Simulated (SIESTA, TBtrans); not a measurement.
# 21 atomic layers of CdS(001), S-terminated, between Au(100) leads (relaxed at zero bias, lead layers held): electron transport

A study of how the conductance of 21 atomic layers of CdS(001), S-terminated, between Au(100) leads (relaxed at zero bias, lead layers held) changes with the level of theory. The current runs along the third cell vector; the first and last atoms are layers of the leads.

Program: SIESTA 5.4.2 and TBtrans 5.4.2. Level of theory: PBE, numerical atomic orbitals (DZP), PseudoDojo norm-conserving files converted to PSML; other levels are named step by step, in the first sound run; inputs show where later runs differ. Results are calculated unless marked as measured.

## Step 1: The structure

The cell holds 47 atoms: 26 Au, 11 S and 10 Cd. Its edges and angles: a = 4.170 Å, b = 4.170 Å, c = 57.635 Å, α = 90.0°, β = 90.0°, γ = 90.0°. Regions: left electrode layer, 8 atoms (8 Au); scattering region, 31 atoms (10 Au, 11 S and 10 Cd); right electrode layer, 8 atoms (8 Au). The structure's axis is c.

## Step 2: Relaxing the channel

The cell was put together by a script, and a conductance hangs on how the channel binds, so the channel relaxes first, in a cell of fixed length. The input lists the atoms that are held; the electrode layers are among them, since they must match the electrode run.

RELAX.fdf

```
SystemLabel RELAX
NumberOfAtoms 47
NumberOfSpecies 3
%block ChemicalSpeciesLabel
  1 79 Au
  2 16 S
  3 48 Cd
%endblock ChemicalSpeciesLabel
LatticeConstant 1.0 Ang
%block LatticeVectors
  4.170000 0.000000 0.000000
  0.000000 4.170000 0.000000
  0.000000 0.000000 57.634690
%endblock LatticeVectors
AtomicCoordinatesFormat Ang
%block AtomicCoordinatesAndAtomicSpecies
  0.000000 0.000000 1.042500 1
  2.085000 2.085000 1.042500 1
  2.085000 0.000000 3.127500 1
  0.000000 2.085000 3.127500 1
  0.000000 0.000000 5.212500 1
  2.085000 2.085000 5.212500 1
  2.085000 0.000000 7.297500 1
  0.000000 2.085000 7.297500 1
  0.000000 0.000000 9.382500 1
  2.085000 2.085000 9.382500 1
  2.085000 0.000000 11.467500 1
  0.000000 2.085000 11.467500 1
  0.000000 0.000000 12.828704 2
  2.085000 0.000000 14.323318 3
  2.085000 2.085000 15.817932 2
  0.000000 2.085000 17.312546 3
  0.000000 0.000000 18.807160 2
  2.085000 0.000000 20.301774 3
  2.085000 2.085000 21.796388 2
  0.000000 2.085000 23.291002 3
  0.000000 0.000000 24.785617 2
  2.085000 0.000000 26.280231 3
  2.085000 2.085000 27.774845 2
  0.000000 2.085000 29.269459 3
  0.000000 0.000000 30.764073 2
  2.085000 0.000000 32.258687 3
  2.085000 2.085000 33.753301 2
  0.000000 2.085000 35.247915 3
  0.000000 0.000000 36.742530 2
  2.085000 0.000000 38.237144 3
  2.085000 2.085000 39.731758 2
  0.000000 2.085000 41.226372 3
  0.000000 0.000000 42.720986 2
  2.085000 0.000000 44.082190 1
  0.000000 2.085000 44.082190 1
  0.000000 0.000000 46.167190 1
  2.085000 2.085000 46.167190 1
  2.085000 0.000000 48.252190 1
  0.000000 2.085000 48.252190 1
  0.000000 0.000000 50.337190 1
  2.085000 2.085000 50.337190 1
  2.085000 0.000000 52.422190 1
  0.000000 2.085000 52.422190 1
  0.000000 0.000000 54.507190 1
  2.085000 2.085000 54.507190 1
  2.085000 0.000000 56.592190 1
  0.000000 2.085000 56.592190 1
%endblock AtomicCoordinatesAndAtomicSpecies
XC.Functional GGA
XC.Authors PBE
PAO.BasisSize DZP
PAO.EnergyShift 0.01 Ry
PAO.SplitNorm 0.15
Mesh.Cutoff 200 Ry
ElectronicTemperature 1200 K
Spin non-polarized
MaxSCFIterations 100
SCF.MustConverge false
SCF.DM.Tolerance 0.001
SCF.H.Tolerance 0.01 eV
SCF.Mixer.Method Pulay
SCF.Mixer.Weight 0.1
SCF.Mixer.History 8
WriteMullikenPop 1
%block kgrid.MonkhorstPack
  3 0 0 0.0
  0 3 0 0.0
  0 0 1 0.0
%endblock kgrid.MonkhorstPack
MD.TypeOfRun Broyden
MD.Steps 14
MD.MaxForceTol 0.1 eV/Ang
MD.MaxDispl 0.15 Ang
Geometry.Must.Converge false
WriteForces true
WriteMDXmol true
%block Geometry.Constraints
  atom [1 -- 8]
  atom [40 -- 47]
%endblock Geometry.Constraints
```

Launch:

```console
$ OMP_NUM_THREADS=1 mpirun -n 4 siesta RELAX.fdf > relax.out
```

Log:

```text
[set-up: chosen lines alone; mixer, timer, moment and ruler lines and repeats of a warning are left out throughout]
                           *  WELCOME TO SIESTA  *
reinit: Reading from file RELAX.fdf
reinit: System Label: RELAX
Semicore shell(s) with  8 electrons included in the valence for Au
Semicore shell(s) with  8 electrons included in the valence for Cd
%block PAO.Basis                 # Define Basis set
# WARNING: This information might be incomplete!
Au                    5                    # Species label, number of l-shells
 n=5   0   1                         # n, l, Nzeta
   2.437
   1.000
 n=6   0   2                         # n, l, Nzeta
   6.130      4.444
   1.000      1.000
 n=5   1   1                         # n, l, Nzeta
   2.867
   1.000
 n=6   1   1                         # n, l, Nzeta
   6.130
   1.000
 n=5   2   2                         # n, l, Nzeta
   4.668      3.122
   1.000      1.000
S                     2                    # Species label, number of l-shells
 n=3   0   2                         # n, l, Nzeta
   4.449      3.085
   1.000      1.000
 n=3   1   2 P   1                   # n, l, Nzeta, Polarization, NzetaPol
   5.501      3.851
   1.000      1.000
Cd                    5                    # Species label, number of l-shells
 n=4   0   1                         # n, l, Nzeta
   2.393
   1.000
 n=5   0   2                         # n, l, Nzeta
   6.588      4.810
   1.000      1.000
 n=4   1   1                         # n, l, Nzeta
   2.689
   1.000
 n=5   1   1                         # n, l, Nzeta
   6.588
   1.000
 n=4   2   2                         # n, l, Nzeta
   3.960      2.575
   1.000      1.000
%endblock PAO.Basis
siesta: System type = bulk
initatomlists: Number of atoms, orbitals, and projectors:     47   827  1028
redata: Spin configuration                          = none
redata: Mesh Cutoff                                 =   200.0000 Ry
redata: Max. number of SCF Iter                     =      100
Total number of electrons:   760.000000
siesta: k-grid: Number of k-points = 5
  [ 1 -- 8 ]
  [ 40 -- 47 ]
                        Begin Broyden opt. move =      0
Attempting to read DM from file... Failed...
InitMesh: MESH = 36 x 36 x 500 = 648000
InitMesh: Mesh cutoff (required, used) =   200.000   205.985 Ry
[...]
iscf     Eharris(eV)        E_KS(eV)     FreeEng(eV)     dDmax    Ef(eV) dHmax(eV)
   scf:    1  -149947.764807  -153855.049353  -153855.826722  1.735530  0.010521339.600684
   scf:    2  2615268.065212   742575.490586   742574.574219 29.749112 -2.836007**********
   scf:    3  -131336.976116  -155301.335552  -155301.816380 30.081748 -1.019177196.745548
   scf:    4  -155721.918929  -155754.591725  -155755.240167  0.499465 -0.937726 26.184090
   scf:    5  -155679.297065  -155742.486012  -155743.018426  0.317813 -1.200125 68.587089
   scf:    6  -155704.820015  -155762.013444  -155762.563037  0.194614 -1.230834 54.429353
   scf:    7  -155820.811065  -155805.487867  -155806.022560  0.336411 -1.570568 23.513271
   scf:    8  -155826.349858  -155819.281816  -155819.796144  0.205053 -1.912374  7.416436
   scf:    9  -155817.668329  -155819.669450  -155820.177065  0.105021 -2.008863  9.390188
   scf:   10  -155821.100876  -155821.046480  -155821.553576  0.066429 -2.073524  3.479297
   scf:   11  -155820.228480  -155820.817028  -155821.320057  0.053376 -2.201542  4.098782
   scf:   12  -155821.047954  -155820.979291  -155821.480110  0.014341 -2.236257  2.882910
[... 111 or more further cycles, with the geometry moves between them ...]
   scf:    5  -155818.978895  -155821.346752  -155821.818407  0.103373 -2.523106  9.179628
   scf:    6  -155822.363161  -155822.145705  -155822.622239  0.042771 -2.504074  4.937505
   scf:    7  -155822.421460  -155822.398708  -155822.877134  0.024806 -2.490149  3.637131
   scf:    8  -155822.472438  -155822.438144  -155822.916954  0.003421 -2.477851  3.228767
   scf:    9  -155822.483003  -155822.461251  -155822.939956  0.001283 -2.469484  2.921218
   scf:   10  -155822.581202  -155822.530592  -155823.010293  0.005277 -2.435058  1.699707
   scf:   11  -155822.546034  -155822.562426  -155823.043883  0.007422 -2.390522  0.447296
   scf:   12  -155822.563714  -155822.565310  -155823.045891  0.003139 -2.406427  0.181278
   scf:   13  -155822.565066  -155822.565381  -155823.046304  0.000859 -2.399981  0.044955
   scf:   14  -155822.565408  -155822.565399  -155823.046328  0.000139 -2.399949  0.028107
   scf:   15  -155822.565496  -155822.565452  -155823.046351  0.000250 -2.400282  0.010855
   scf:   16  -155822.565424  -155822.565439  -155823.046355  0.000074 -2.400065  0.009823
SCF Convergence by DM+H criterion
max |DM_out - DM_in|         :     0.0000740563
max |H_out - H_in|      (eV) :     0.0098229609
SCF cycle converged after 16 iterations
[...]
siesta: E_KS(eV) =          -155822.5654
[...]
Max    0.090530    constrained
[...]
outcoor: Relaxed atomic coordinates (Ang):
[...]
siesta: Final energy (eV):
siesta:  Band Struct. =  -24537.264723
siesta:       Kinetic =   48011.760415
siesta:       Hartree =  509253.876682
siesta:         Edftu =       0.000000
siesta:       Eso     =       0.000000
siesta:    Ext. field =       0.000000
siesta:         Exch. =  -24460.180833
siesta:         Corr. =   -1511.697489
siesta:     Bulk bias =       0.000000
siesta:   Exch.-corr. =  -25971.878322
siesta:  Ion-electron =-1071178.043897
siesta:       Ion-ion =  384061.719684
siesta:       Ekinion =       0.000000
siesta: D3 dispersion =       0.000000
siesta:         Total = -155822.565439
siesta:         Fermi =      -2.400065
[...]
WARNING: BASIS_ENTHALPY and BASIS_HARRIS_ENTHALPY files are deprecated. They will be removed in future releases.
[...]
Job completed
Job completed
```

It took 13 min on 4 MPI ranks of Intel Xeon Platinum 8259CL at 2.50GHz (Skylake/Cascade Lake), shared host; peak memory 1.1 GiB.

Step by step:

```csv
step,energy less that of the first step (eV)
1,0.0000
2,-0.3403
3,-1.0014
4,-0.9859
5,-1.1105
6,-1.1381
7,-1.1668
8,-1.1674
9,-1.1824
10,-1.1967
```

The atoms that moved most (Å):

```csv
atom,dx,dy,dz,length
Au35,0.000,0.000,0.273,0.273
S13,0.000,0.000,0.253,0.253
Au11,0.000,0.000,-0.251,0.251
S33,0.000,0.000,-0.244,0.244
Cd14,0.000,0.000,0.202,0.202
Cd32,0.000,0.000,-0.202,0.202
S31,0.000,0.000,-0.133,0.133
S15,0.000,0.000,0.130,0.130
```

Numbers from this step:

```
free energy                            : -155823.0464 eV
Fermi energy                           : -2.400 eV
orbitals                               : 827
largest force component on a free atom : 0.09053 eV/Å
geometry steps                         : 11
```

The path lists 10 of the run's 11 geometries; the energy of the last one is missing from the table. From the first geometry to the last the energy changes by -1.21 eV.

## Step 3: Bulk run of the lead

This step: PBE, numerical atomic orbitals (DZP), PseudoDojo norm-conserving files converted to PSML; periodic bulk run (SIESTA 5.4.2).

System of this step: principal layer of the lead. The cell holds 8 atoms: 8 Au. Cell: a = 4.170 Å, b = 4.170 Å, c = 8.340 Å, α = 90.0°, β = 90.0°, γ = 90.0°. The structure's axis is c.

The half-infinite leads enter through self-energies, which come from the Hamiltonian of one bulk principal layer. This run also gives the lead's Fermi level, to which the junction is matched.

ELEC.fdf

```
SystemLabel ELEC
NumberOfAtoms 8
NumberOfSpecies 3
%block ChemicalSpeciesLabel
  1 79 Au
  2 16 S
  3 48 Cd
%endblock ChemicalSpeciesLabel
LatticeConstant 1.0 Ang
%block LatticeVectors
  4.170000 0.000000 0.000000
  0.000000 4.170000 0.000000
  0.000000 0.000000 8.340000
%endblock LatticeVectors
AtomicCoordinatesFormat Ang
%block AtomicCoordinatesAndAtomicSpecies
  0.000000 0.000000 1.042500 1
  2.085000 2.085000 1.042500 1
  2.085000 0.000000 3.127500 1
  0.000000 2.085000 3.127500 1
  0.000000 0.000000 5.212500 1
  2.085000 2.085000 5.212500 1
  2.085000 0.000000 7.297500 1
  0.000000 2.085000 7.297500 1
%endblock AtomicCoordinatesAndAtomicSpecies
XC.Functional GGA
XC.Authors PBE
PAO.BasisSize DZP
PAO.EnergyShift 0.01 Ry
PAO.SplitNorm 0.15
Mesh.Cutoff 300 Ry
ElectronicTemperature 300 K
Spin non-polarized
MaxSCFIterations 200
SCF.MustConverge true
SCF.DM.Tolerance 0.0001
SCF.H.Tolerance 0.001 eV
SCF.Mixer.Method Pulay
SCF.Mixer.Weight 0.05
SCF.Mixer.History 10
WriteMullikenPop 1
%block kgrid.MonkhorstPack
  6 0 0 0.0
  0 6 0 0.0
  0 0 12 0.0
%endblock kgrid.MonkhorstPack
Diag.ParallelOverK true
TS.HS.Save true
TS.DE.Save true
```

Launch:

```console
$ OMP_NUM_THREADS=1 mpirun -n 4 siesta ELEC.fdf > periodic.lead.out
```

Log:

```text
[set-up: chosen lines alone; mixer, timer, moment and ruler lines and repeats of a warning are left out throughout]
                           *  WELCOME TO SIESTA  *
reinit: Reading from file ELEC.fdf
reinit: System Label: ELEC
Semicore shell(s) with  8 electrons included in the valence for Au
Semicore shell(s) with  8 electrons included in the valence for Cd
%block PAO.Basis                 # Define Basis set
# WARNING: This information might be incomplete!
Au                    5                    # Species label, number of l-shells
 n=5   0   1                         # n, l, Nzeta
   2.437
   1.000
 n=6   0   2                         # n, l, Nzeta
   6.130      4.444
   1.000      1.000
 n=5   1   1                         # n, l, Nzeta
   2.867
   1.000
 n=6   1   1                         # n, l, Nzeta
   6.130
   1.000
 n=5   2   2                         # n, l, Nzeta
   4.668      3.122
   1.000      1.000
S                     2                    # Species label, number of l-shells
 n=3   0   2                         # n, l, Nzeta
   4.449      3.085
   1.000      1.000
 n=3   1   2 P   1                   # n, l, Nzeta, Polarization, NzetaPol
   5.501      3.851
   1.000      1.000
Cd                    5                    # Species label, number of l-shells
 n=4   0   1                         # n, l, Nzeta
   2.393
   1.000
 n=5   0   2                         # n, l, Nzeta
   6.588      4.810
   1.000      1.000
 n=4   1   1                         # n, l, Nzeta
   2.689
   1.000
 n=5   1   1                         # n, l, Nzeta
   6.588
   1.000
 n=4   2   2                         # n, l, Nzeta
   3.960      2.575
   1.000      1.000
%endblock PAO.Basis
siesta: System type = bulk
initatomlists: Number of atoms, orbitals, and projectors:      8   152   200
redata: Spin configuration                          = none
redata: Mesh Cutoff                                 =   300.0000 Ry
redata: Max. number of SCF Iter                     =      200
Total number of electrons:   152.000000
siesta: k-grid: Number of k-points = 240
Attempting to read DM from file... Failed...
InitMesh: MESH = 48 x 48 x 90 = 207360
InitMesh: Mesh cutoff (required, used) =   300.000   321.851 Ry
[...]
iscf     Eharris(eV)        E_KS(eV)     FreeEng(eV)     dDmax    Ef(eV) dHmax(eV)
   scf:    1   -32185.910798   -32225.055074   -32225.065596  1.796731  0.693016 11.990292
   scf:    2   -32236.641173   -32230.953244   -32230.963551  0.103014  0.419524 10.613905
   scf:    3   -32260.927681   -32251.847213   -32251.854933  0.662901 -1.443272  0.136670
   scf:    4   -32251.781225   -32251.820534   -32251.828362  0.018868 -1.514937  0.263518
   scf:    5   -32251.868657   -32251.850413   -32251.858054  0.016492 -1.559256  0.049754
   scf:    6   -32251.846699   -32251.849534   -32251.857133  0.007368 -1.545263  0.079564
   scf:    7   -32251.851423   -32251.850924   -32251.858540  0.005021 -1.556453  0.006072
mix: Pulay -- inversion failed, > SVD [rank/size] 4 / 6
   scf:    8   -32251.850933   -32251.850932   -32251.858547  0.000454 -1.555685  0.001430
   scf:    9   -32251.850932   -32251.850932   -32251.858547  0.000003 -1.555665  0.001424
   scf:   10   -32251.850932   -32251.850932   -32251.858547  0.000007 -1.555657  0.001343
   scf:   11   -32251.850932   -32251.850932   -32251.858547  0.000006 -1.555649  0.001265
   scf:   12   -32251.850932   -32251.850932   -32251.858548  0.000097 -1.555519  0.000104
SCF Convergence by DM+H criterion
max |DM_out - DM_in|         :     0.0000974669
max |H_out - H_in|      (eV) :     0.0001039708
SCF cycle converged after 12 iterations
[...]
siesta: E_KS(eV) =           -32251.8509
[...]
Max    0.027535    constrained
[...]
siesta: Final energy (eV):
siesta:  Band Struct. =   -5007.516818
siesta:       Kinetic =    9241.665178
siesta:       Hartree =    5919.500859
siesta:         Edftu =       0.000000
siesta:       Eso     =       0.000000
siesta:    Ext. field =       0.000000
siesta:         Exch. =   -5336.336898
siesta:         Corr. =    -329.981047
siesta:     Bulk bias =       0.000000
siesta:   Exch.-corr. =   -5666.317945
siesta:  Ion-electron =  -22022.385210
siesta:       Ion-ion =  -19724.313814
siesta:       Ekinion =       0.000000
siesta: D3 dispersion =       0.000000
siesta:         Total =  -32251.850932
siesta:         Fermi =      -1.555519
[...]
WARNING: BASIS_ENTHALPY and BASIS_HARRIS_ENTHALPY files are deprecated. They will be removed in future releases.
[...]
Mulliken Atomic Populations:
Atom #   charge [q] valence [e]  Species
     1     0.000000   19.000000  Au
     2    -0.000000   19.000000  Au
     3     0.000000   19.000000  Au
     4    -0.000000   19.000000  Au
     5     0.000000   19.000000  Au
     6    -0.000000   19.000000  Au
     7     0.000000   19.000000  Au
     8    -0.000000   19.000000  Au
--------------------
 Total     0.000000
[...]
Job completed
Job completed
```

Run time: 37 s. Hardware: 4 MPI ranks; peak memory 0.82 GiB.

Numbers from this step:

- free energy: -32251.8585 eV
- Fermi energy: -1.556 eV
- orbitals: 152
- largest coupling past the next principal layer: 0 eV

SIESTA lists orbital radii in bohr. The longest on the lead's atoms, 6.13 bohr, is 3.24 Å, so two such orbitals overlap up to 6.49 Å; the nearest atoms of layers two apart are 10.63 Å apart. The projectors of the pseudopotentials let the Hamiltonian reach a little farther than the overlap.

A principal layer may touch only the next one. The stored Hamiltonian has no element past the next layer.

(Continued in part 2 of 3.)

[Logs are printed without paths, hosts, clocks, repeated set-up lines and the standing remarks that a program may print on its own settings, such as how far it seeks lower states.]

[Hosts, paths, dates, database ids (printed as entryN), source tags and the programs' standing remarks are cut or masked in the printed files.]

[The hand estimate by Mott's formula is printed only where it lies within 25 % of the full integral.]
